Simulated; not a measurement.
## The perfect (7,0) C nanotube

Aim: is the (7,0) C nanotube a metal or a semiconductor?

Program: an electronic-structure code. Level of theory: DFT PBE, plane waves, PAW; relaxation of a wire's period, in the first sound run; inputs show where later runs differ. Results are calculated unless marked as measured.

This is a report of a sequence of runs, with most program output left out.

### Step 1. Set-up

The cell holds 28 atoms: 28 C. Its edges and angles: a = 12.280 Å, b = 12.143 Å, c = 4.260 Å, α = 90.0°, β = 90.0°, γ = 90.0°. Vacuum lies along a and b. The structure's axis is c.

### Step 2. Relaxation of atoms and period

Band widths follow the bond lengths, so the wire is relaxed first. The atoms and the third cell vector are free; the box across stays fixed as vacuum. A Fermi-Dirac smearing is set since the result may be a metal. The pressure printed is a third of the stress's trace over the whole box, vacuum included; only the stress along the axis is relaxed.

The input, input.yaml:

```yaml
crystal:
  lattice:
    - [12.28, 0.0, 0.0]
    - [0.0, 12.143, 0.0]
    - [0.0, 0.0, 4.26]
  atoms:
    - { symbol: C, position: [0.298970331, 0.597899308, 0.0] }
    - { symbol: C, position: [0.298970331, 0.402084957, 0.0] }
    - { symbol: C, position: [0.450356187, 0.719987559, 0.0] }
    - { symbol: C, position: [0.450356187, 0.279996706, 0.0] }
    - { symbol: C, position: [0.639131261, 0.676414767, 0.0] }
    - { symbol: C, position: [0.639131261, 0.323569498, 0.0] }
    - { symbol: C, position: [0.723144073, 0.499992133, 0.0] }
    - { symbol: C, position: [0.298970331, 0.597899308, 0.333333333] }
[... 16 atom lines left out ...]
    - { symbol: C, position: [0.549660851, 0.719987559, 0.833333333] }
    - { symbol: C, position: [0.549660851, 0.279996706, 0.833333333] }
    - { symbol: C, position: [0.701046707, 0.597899308, 0.833333333] }
    - { symbol: C, position: [0.701046707, 0.402084957, 0.833333333] }
kpoints:
  mp_grid: { grid: [1, 1, 19] }
scf:
  occupations: { method: fermi_dirac, width: 0.05 }
hamiltonian:
  xc: pbe
relax:
  cell: { fix: [a, b, alpha, beta, gamma] }
  max_steps: 45
  f_tol: 0.03
```

Run with:

```
dft run input.yaml --threads 4 --pin off --max-ram 16384MiB --backend cpu --events-out ev --progress --plain --runs-dir out
```

Wall time 56 s (4 threads of Arm Neoverse V1, shared host); peak memory 1.7 GiB; 3.6 min of CPU time.

Step by step:

```tsv
step	energy less that of the first step (eV)	largest force component (eV/Å)	pressure (GPa)	volume (Å³)
1	0.0000	0.4556	3.64	635.23
2	-0.3228	0.3116	1.19	635.63
3	-0.3652	0.1258	0.04	636.68
4	-0.3676	0.0096	0.01	636.61
5*	-0.3693	0.0096	0.02	636.61
```

Relaxation steps marked * repeat the geometry before them on a plane-wave basis chosen anew for their cell, so energy and pressure can jump there.

Forces are held to the 8 operations that the run works with; a distortion that breaks them can't arise in this run.

```tsv
cell as run	before	after	change
c (Å)	4.260	4.269	+0.2 %
```

The atoms that moved most (Å, along periodic axes as changes of fractional coordinates times the final cell, across vacuum about the mean position):

```tsv
atom	dx	dy	dz	length
C7	0.056	0.000	0.002	0.057
C14	0.056	0.000	-0.002	0.057
C22	-0.056	0.000	-0.002	0.057
C15	-0.056	0.000	0.002	0.057
C8	-0.051	0.024	-0.002	0.056
C1	-0.051	0.024	0.002	0.056
C2	-0.051	-0.024	0.002	0.056
C9	-0.051	-0.024	-0.002	0.056
```

This step gave:

* energy at zero smearing: -7019.0991 eV
* cell length along the wire: 4.269 Å

The cell's length comes to 4.269 Å with spin left out.

### Step 3. The wire at its relaxed period

This step: DFT PBE, plane waves, PAW; bands of a perfect wire.

At the relaxed period the bands are computed along the axis; those that cross an energy going forward count the channels that a perfect wire would open there.

The input, input.yaml:

```yaml
crystal:
  lattice:
    - [12.28, 0.0, 0.0]
    - [0.0, 12.143, 0.0]
    - [0.0, 0.0, 4.2692115103]
  atoms:
    - { symbol: C, position: [0.29483642, 0.599906309, 0.000547237] }
    - { symbol: C, position: [0.29483642, 0.400077956, 0.000547237] }
    - { symbol: C, position: [0.449335376, 0.72450122, 0.000543399] }
    - { symbol: C, position: [0.449335376, 0.275483045, 0.000543399] }
    - { symbol: C, position: [0.641980199, 0.68002077, 0.000538234] }
    - { symbol: C, position: [0.641980199, 0.319963495, 0.000538234] }
    - { symbol: C, position: [0.727743968, 0.499992133, 0.000539212] }
    - { symbol: C, position: [0.29483642, 0.599906309, 0.332786096] }
[... 16 atom lines left out ...]
    - { symbol: C, position: [0.550681662, 0.72450122, 0.832789934] }
    - { symbol: C, position: [0.550681662, 0.275483045, 0.832789934] }
    - { symbol: C, position: [0.705180618, 0.599906309, 0.832786096] }
    - { symbol: C, position: [0.705180618, 0.400077956, 0.832786096] }
kpoints:
  mp_grid: { grid: [1, 1, 19] }
  band_path: { path: ["Γ", Z], npoints: 90 }
scf:
  occupations: { method: fermi_dirac, width: 0.05 }
hamiltonian:
  xc: pbe
output:
  dos: { e_range: [-5, 4] }
  write_potential: true
  write_density: true
  volumetric_format: npy
```

The job ended after 78 s (4 threads; peak memory 2.8 GiB).

Numbers from this step:

```
energy at zero smearing : -7019.0990 eV
band gap                : 0.1936 eV
```

The electronic bands at the labelled points (eV, zero at the Fermi level; v1 is the highest filled band, c1 the lowest empty one):

```tsv
point	v4	v3	v2	v1	c1	c2	c3	c4
Γ	-0.84	-0.83	-0.11	-0.11	0.08	0.67	0.67	0.74
halfway	-1.92	-1.92	-1.13	-1.12	1.76	2.09	2.10	2.40
Z	-1.99	-1.99	-1.98	-1.98	2.74	2.74	2.75	2.75
```

The gap is 0.194 eV, with spin left out.

On this path the gap is direct, 0.19 eV, with the valence top at Γ and the conduction bottom at Γ.

### Step 4. At a strained period, period over the relaxed period 0.96, k-mesh 1×1×15

This step: DFT PBE, plane waves, PAW; relaxation at a fixed period.

The period is set to 0.96 times the relaxed one and the atoms relax within it: strain changes bond lengths and angles, which shifts the bands against each other. Against the first PBE run of this kind, the mesh along the wire has 15 points against 19.

The cell differs from the one that the last finished run ended in (c 4.269 → 4.098 Å).

Edit input.yaml of step 3 so:

```diff
@@ -4,3 +4,3 @@
     - [0.0, 12.143, 0.0]
-    - [0.0, 0.0, 4.2692115103]
+    - [0.0, 0.0, 4.0984430499]
   atoms:
@@ -35,3 +35,3 @@
 kpoints:
-  mp_grid: { grid: [1, 1, 19] }
+  mp_grid: { grid: [1, 1, 15] }
   band_path: { path: ["Γ", Z], npoints: 90 }
@@ -41,6 +41,6 @@
   xc: pbe
+relax:
+  max_steps: 40
+  f_tol: 0.02
 output:
-  dos: { e_range: [-5, 4] }
-  write_potential: true
-  write_density: true
-  volumetric_format: npy
+  stress: true
```

The job ended after 89 s (4 threads; peak memory 2.8 GiB; 5.8 min of CPU time).

The steps of the relaxation:

```tsv
step	energy less that of the first step (eV)	largest force component (eV/Å)
1	0.0000	0.6618
2	-0.1151	0.2871
3	-0.1311	0.0156
4	-0.1311	0.0155
```

The run keeps the 8 symmetry operations that it works with, so distortions that break them were not tested.

The atoms that moved most (Å):

```tsv
atom	dx	dy	dz	length
C10	-0.006	0.028	0.007	0.030
C3	-0.006	0.028	-0.007	0.030
C18	0.006	0.028	-0.007	0.030
C25	0.006	0.028	0.007	0.030
C11	-0.006	-0.028	0.007	0.030
C4	-0.006	-0.028	-0.007	0.030
C19	0.006	-0.028	-0.007	0.030
C26	0.006	-0.028	0.007	0.030
```

The relaxed structure:

```cif
data_structure
_symmetry_space_group_name_H-M 'P 1'
_symmetry_Int_Tables_number 1
_cell_length_a 12.2800
_cell_length_b 12.1430
_cell_length_c 4.0984
_cell_angle_alpha 90.000
_cell_angle_beta 90.000
_cell_angle_gamma 90.000
_cell_volume 611.14
loop_
_atom_site_label
_atom_site_type_symbol
_atom_site_fract_x
_atom_site_fract_y
_atom_site_fract_z
_atom_site_occupancy
C1 C 0.29277 0.60092 0.99895 1
C2 C 0.29277 0.39906 0.99895 1
C3 C 0.44882 0.72683 0.99896 1
C4 C 0.44882 0.27316 0.99896 1
C5 C 0.64342 0.68187 0.99895 1
C6 C 0.64342 0.31812 0.99895 1
C7 C 0.73004 0.49999 0.99895 1
C8 C 0.29277 0.60092 0.33438 1
C9 C 0.29277 0.39906 0.33438 1
C10 C 0.44882 0.72683 0.33438 1
C11 C 0.44882 0.27316 0.33438 1
C12 C 0.64342 0.68187 0.33438 1
C13 C 0.64342 0.31812 0.33438 1
C14 C 0.73004 0.49999 0.33439 1
C15 C 0.26998 0.49999 0.49895 1
C16 C 0.35660 0.68187 0.49895 1
C17 C 0.35660 0.31812 0.49895 1
C18 C 0.55120 0.72683 0.49896 1
C19 C 0.55120 0.27316 0.49896 1
C20 C 0.70725 0.60092 0.49895 1
C21 C 0.70725 0.39906 0.49895 1
C22 C 0.26998 0.49999 0.83439 1
C23 C 0.35660 0.68187 0.83438 1
C24 C 0.35660 0.31812 0.83438 1
C25 C 0.55120 0.72683 0.83438 1
C26 C 0.55120 0.27316 0.83438 1
C27 C 0.70725 0.60092 0.83438 1
C28 C 0.70725 0.39906 0.83438 1
```

This step gave:

```
energy at zero smearing : -7017.8183 eV
band gap                : 0 eV
```

Electronic bands along the path, in eV, zero at the Fermi level; # counts the bands kept:

```tsv
point	#31	#32	#33	#34	#35	#36	#37	#38
Γ	-1.31	-1.30	-0.18	0.04	0.04	0.38	0.38	0.40
halfway	-2.08	-2.08	-1.53	-1.52	1.56	2.03	2.04	2.24
Z	-2.37	-2.37	-2.37	-2.37	2.57	2.57	2.59	2.59
```

Bands cross the Fermi level, where there was a gap of 0.194 eV under PBE at the relaxed period.

### Step 5. At a strained period, period over the relaxed period 0.98, k-mesh 1×1×15

The period is set to 0.98 times the relaxed one and the atoms relax within it: strain changes bond lengths and angles, which shifts the bands against each other. Against the first PBE run of this kind, the mesh along the wire has 15 points against 19.

The cell differs from the one that the last finished run ended in (c 4.098 → 4.184 Å).

Edit input.yaml of step 4 so:

```diff
@@ -4,3 +4,3 @@
     - [0.0, 12.143, 0.0]
-    - [0.0, 0.0, 4.0984430499]
+    - [0.0, 0.0, 4.1838272801]
   atoms:
```

It took 91 s on 4 threads; peak memory 2.8 GiB; 6 min of CPU time.

The steps of the relaxation:

```tsv
step	energy less that of the first step (eV)	largest force component (eV/Å)
1	0.0000	0.2690
2	-0.0236	0.1170
3	-0.0264	0.0183
4	-0.0264	0.0183
```

The run keeps the 8 symmetry operations that it works with, so distortions that break them were not tested.

The atoms that moved most (Å):

```tsv
atom	dx	dy	dz	length
C3	-0.003	0.013	-0.003	0.014
C10	-0.003	0.013	0.003	0.014
C25	0.003	0.013	0.003	0.014
C18	0.003	0.013	-0.003	0.014
C4	-0.003	-0.013	-0.003	0.014
C11	-0.003	-0.013	0.003	0.014
C26	0.003	-0.013	0.003	0.014
C19	0.003	-0.013	-0.003	0.014
```

The relaxed structure:

```xyz
28
Lattice="12.2800 0.0000 0.0000 0.0000 12.1430 0.0000 0.0000 0.0000 4.1838" Properties=species:S:1:pos:R:3
C     3.6085    7.2905   -0.0004
C     3.6085    4.8523   -0.0004
C     5.5148    8.8110   -0.0004
C     5.5148    3.3318   -0.0004
C     7.8919    8.2681   -0.0005
C     7.8919    3.8747   -0.0005
C     8.9501    6.0714   -0.0005
C     3.6085    7.2905    1.3951
C     3.6085    4.8523    1.3951
C     5.5148    8.8110    1.3951
C     5.5148    3.3318    1.3951
C     7.8919    8.2681    1.3951
C     7.8919    3.8747    1.3951
C     8.9501    6.0714    1.3951
C     3.3301    6.0714    2.0914
C     4.3883    8.2681    2.0914
C     4.3883    3.8747    2.0914
C     6.7654    8.8110    2.0915
C     6.7654    3.3318    2.0915
C     8.6717    7.2905    2.0915
C     8.6717    4.8523    2.0915
C     3.3301    6.0714    3.4870
C     4.3883    8.2681    3.4870
C     4.3883    3.8747    3.4870
C     6.7654    8.8110    3.4870
C     6.7654    3.3318    3.4870
C     8.6717    7.2905    3.4870
C     8.6717    4.8523    3.4870
```

Bands cross the Fermi level, where there was a gap of 0.194 eV under PBE at the relaxed period.

### Step 6. At a strained period, period over the relaxed period 1.02, k-mesh 1×1×14

The period is set to 1.02 times the relaxed one and the atoms relax within it: strain changes bond lengths and angles, which shifts the bands against each other. Against the first PBE run of this kind, the mesh along the wire has 14 points against 19.

The cell differs from the one that the last finished run ended in (c 4.184 → 4.355 Å).

Edit input.yaml of step 5 so:

```diff
@@ -4,3 +4,3 @@
     - [0.0, 12.143, 0.0]
-    - [0.0, 0.0, 4.1838272801]
+    - [0.0, 0.0, 4.3545957405]
   atoms:
@@ -35,3 +35,3 @@
 kpoints:
-  mp_grid: { grid: [1, 1, 15] }
+  mp_grid: { grid: [1, 1, 14] }
   band_path: { path: ["Γ", Z], npoints: 90 }
```

The job ended after 86 s (4 threads; peak memory 2.9 GiB; 5.6 min of CPU time).

Relaxation path:

```tsv
step	energy less that of the first step (eV)	largest force component (eV/Å)
1	0.0000	0.1904
2	-0.0143	0.0825
3	-0.0155	0.0177
4	-0.0155	0.0178
```

Forces are held to the 8 operations that the run works with; a distortion that breaks them can't arise in this run.

The atoms that moved most (Å):

```tsv
atom	dx	dy	dz	length
C15	0.011	0.000	0.002	0.011
C22	0.011	0.000	-0.002	0.011
C7	-0.011	0.000	0.002	0.011
C14	-0.011	0.000	-0.002	0.011
C21	-0.010	0.005	0.002	0.011
C28	-0.010	0.005	-0.002	0.011
C20	-0.010	-0.005	0.002	0.011
C27	-0.010	-0.005	-0.002	0.011
```

The relaxed structure:

```xyz
28
Lattice="12.2800 0.0000 0.0000 0.0000 12.1430 0.0000 0.0000 0.0000 4.3546" Properties=species:S:1:pos:R:3
C     3.6302    7.2801    0.0046
C     3.6302    4.8627    0.0046
C     5.5202    8.7876    0.0046
C     5.5202    3.3552    0.0046
C     7.8769    8.2494    0.0045
C     7.8769    3.8934    0.0045
C     8.9260    6.0714    0.0045
C     3.6302    7.2801    1.4469
C     3.6302    4.8627    1.4469
C     5.5202    8.7876    1.4470
C     5.5202    3.3552    1.4470
C     7.8769    8.2494    1.4470
C     7.8769    3.8934    1.4470
C     8.9260    6.0714    1.4470
C     3.3543    6.0714    2.1818
C     4.4033    8.2494    2.1818
C     4.4033    3.8934    2.1818
C     6.7600    8.7876    2.1819
C     6.7600    3.3552    2.1819
C     8.6500    7.2801    2.1819
C     8.6500    4.8627    2.1819
C     3.3543    6.0714    3.6243
C     4.4033    8.2494    3.6243
C     4.4033    3.8934    3.6243
C     6.7600    8.7876    3.6243
C     6.7600    3.3552    3.6243
C     8.6500    7.2801    3.6242
C     8.6500    4.8627    3.6242
```

The electronic bands at the labelled points (eV, zero at the Fermi level; v1 is the highest filled band, c1 the lowest empty one):

```tsv
point	v4	v3	v2	v1	c1	c2	c3	c4
Γ	-0.64	-0.63	-0.21	-0.20	0.17	0.77	0.77	0.89
halfway	-1.87	-1.87	-0.96	-0.96	1.80	2.08	2.09	2.43
Z	-1.82	-1.82	-1.82	-1.82	2.77	2.77	2.79	2.79
```

The gap is 0.374 eV, against 0.194 eV under PBE at the relaxed period.

### Step 7. Strain along the wire, period over the relaxed period 1.04, k-mesh 1×1×14

The period is set to 1.04 times the relaxed one and the atoms relax within it: strain changes bond lengths and angles, which shifts the bands against each other. Against the first PBE run of this kind, the mesh along the wire has 14 points against 19.

The cell differs from the one that the last finished run ended in (c 4.355 → 4.440 Å).

Edit input.yaml of step 6 so:

```diff
@@ -4,3 +4,3 @@
     - [0.0, 12.143, 0.0]
-    - [0.0, 0.0, 4.3545957405]
+    - [0.0, 0.0, 4.4399799707]
   atoms:
```

Run time: 93 s. Hardware: 4 threads; peak memory 3 GiB.

Relaxation path:

```tsv
step	energy less that of the first step (eV)	largest force component (eV/Å)
1	0.0000	0.2961
2	-0.0456	0.1214
3	-0.0484	0.0334
4	-0.0486	0.0005
```

Forces are held to the 8 operations that the run works with; a distortion that breaks them can't arise in this run.

The atoms that moved most (Å):

```tsv
atom	dx	dy	dz	length
C15	0.019	0.000	0.004	0.019
C22	0.019	0.000	-0.004	0.019
C7	-0.019	0.000	0.004	0.019
C14	-0.019	0.000	-0.004	0.019
C28	-0.017	0.008	-0.004	0.019
C21	-0.017	0.008	0.004	0.019
C27	-0.017	-0.008	-0.004	0.019
C20	-0.017	-0.008	0.004	0.019
```

Final coordinates:

```
C
1.0
    12.28000    0.00000    0.00000
     0.00000   12.14300    0.00000
     0.00000    0.00000    4.43998
C
28
Direct
  0.29621 0.59924 0.00147
  0.29621 0.40075 0.00147
  0.44968 0.72300 0.00147
  0.44968 0.27699 0.00147
  0.64103 0.67882 0.00146
  0.64103 0.32117 0.00146
  0.72622 0.49999 0.00146
  0.29621 0.59924 0.33186
  0.29621 0.40075 0.33186
  0.44968 0.72300 0.33187
  0.44968 0.27699 0.33187
  0.64103 0.67882 0.33187
  0.64103 0.32117 0.33187
  0.72622 0.49999 0.33187
  0.27380 0.49999 0.50146
  0.35899 0.67882 0.50146
  0.35899 0.32117 0.50146
  0.55034 0.72300 0.50147
  0.55034 0.27699 0.50147
  0.70380 0.59924 0.50147
  0.70380 0.40075 0.50147
  0.27380 0.49999 0.83187
  0.35899 0.67882 0.83187
  0.35899 0.32117 0.83187
  0.55034 0.72300 0.83187
  0.55034 0.27699 0.83187
  0.70380 0.59924 0.83186
  0.70380 0.40075 0.83186
```

Electronic bands along the path, in eV, zero at the Fermi level; v1 is the highest filled band, c1 the lowest empty one:

```tsv
point	v4	v3	v2	v1	c1	c2	c3	c4
Γ	-0.45	-0.45	-0.29	-0.29	0.25	0.86	0.86	1.02
halfway	-1.82	-1.81	-0.81	-0.80	1.82	2.07	2.08	2.45
Z	-1.67	-1.67	-1.67	-1.67	2.80	2.80	2.81	2.81
```

The gap is 0.533 eV, against 0.194 eV under PBE at the relaxed period.

### Step 8. At a strained period, period over the relaxed period 1.06, k-mesh 1×1×14

The period is set to 1.06 times the relaxed one and the atoms relax within it: strain changes bond lengths and angles, which shifts the bands against each other. Against the first PBE run of this kind, the mesh along the wire has 14 points against 19.

The cell differs from the one that the last finished run ended in (c 4.440 → 4.525 Å).

Edit input.yaml of step 7 so:

```diff
@@ -4,3 +4,3 @@
     - [0.0, 12.143, 0.0]
-    - [0.0, 0.0, 4.4399799707]
+    - [0.0, 0.0, 4.5253642009]
   atoms:
```

The job ended after 1.7 min (4 threads; peak memory 3 GiB; 6.6 min of CPU time).

The electronic bands at the labelled points (eV, zero at the Fermi level; v1 is the highest filled band, c1 the lowest empty one):

```tsv
point	v4	v3	v2	v1	c1	c2	c3	c4
Γ	-0.44	-0.44	-0.34	-0.33	0.26	0.88	0.89	1.09
halfway	-1.84	-1.84	-0.72	-0.72	1.77	1.99	2.00	2.39
Z	-1.59	-1.59	-1.59	-1.59	2.74	2.74	2.76	2.76
```

The gap is 0.595 eV, against 0.194 eV under PBE at the relaxed period.

### Step 9. The series together

Times are for 4 threads of Arm Neoverse V1, shared host. The series side by side:

```tsv
no.	period over the relaxed period	k-mesh	free energy less the lowest (eV)	pressure (GPa)	band gap (eV)	time	memory (GiB)
1	0.96	1×1×15	0.9808	5.460	0	89 s	2.8
2	0.98	1×1×15	0.01859	2.626	0	91 s	2.8
3	1.02	1×1×14	0	-2.435	0.3741	86 s	2.9
4	1.04	1×1×14	0.8571	-4.706	0.5328	93 s	3.0
5	1.06	1×1×14	2.225	-6.732	0.5947	1.7 min	3.0
```

### Step 10. Summary of results

```
cell length, PBE           : 4.269 Å
gap, PBE                   : 0.194 eV
gap, period scaled by 0.96 : none
gap, period scaled by 0.98 : none
gap, period scaled by 1.02 : 0.374 eV
gap, period scaled by 1.04 : 0.533 eV
gap, period scaled by 1.06 : 0.595 eV
```

What this shows: Under PBE the cell's length is 4.27 Å, and a gap of 0.19 eV makes it a semiconductor. Strain matters: under PBE the gap goes from 0.19 eV to 0 eV at 0.96 times the period, 0 eV at 0.98 times the period, 0.374 eV at 1.02 times the period, 0.533 eV at 1.04 times the period and 0.595 eV at 1.06 times the period. Where the gap is under about 0.35 eV, the smearing of 0.05 eV partly fills the band edges in the SCF.

[Logs are printed without paths, hosts, clocks, repeated set-up lines and the standing remarks that a program may print on its own settings, such as how far it seeks lower states.]

[Hosts, paths, dates, database ids (printed as entryN), source tags and the programs' standing remarks are cut or masked in the printed files.]
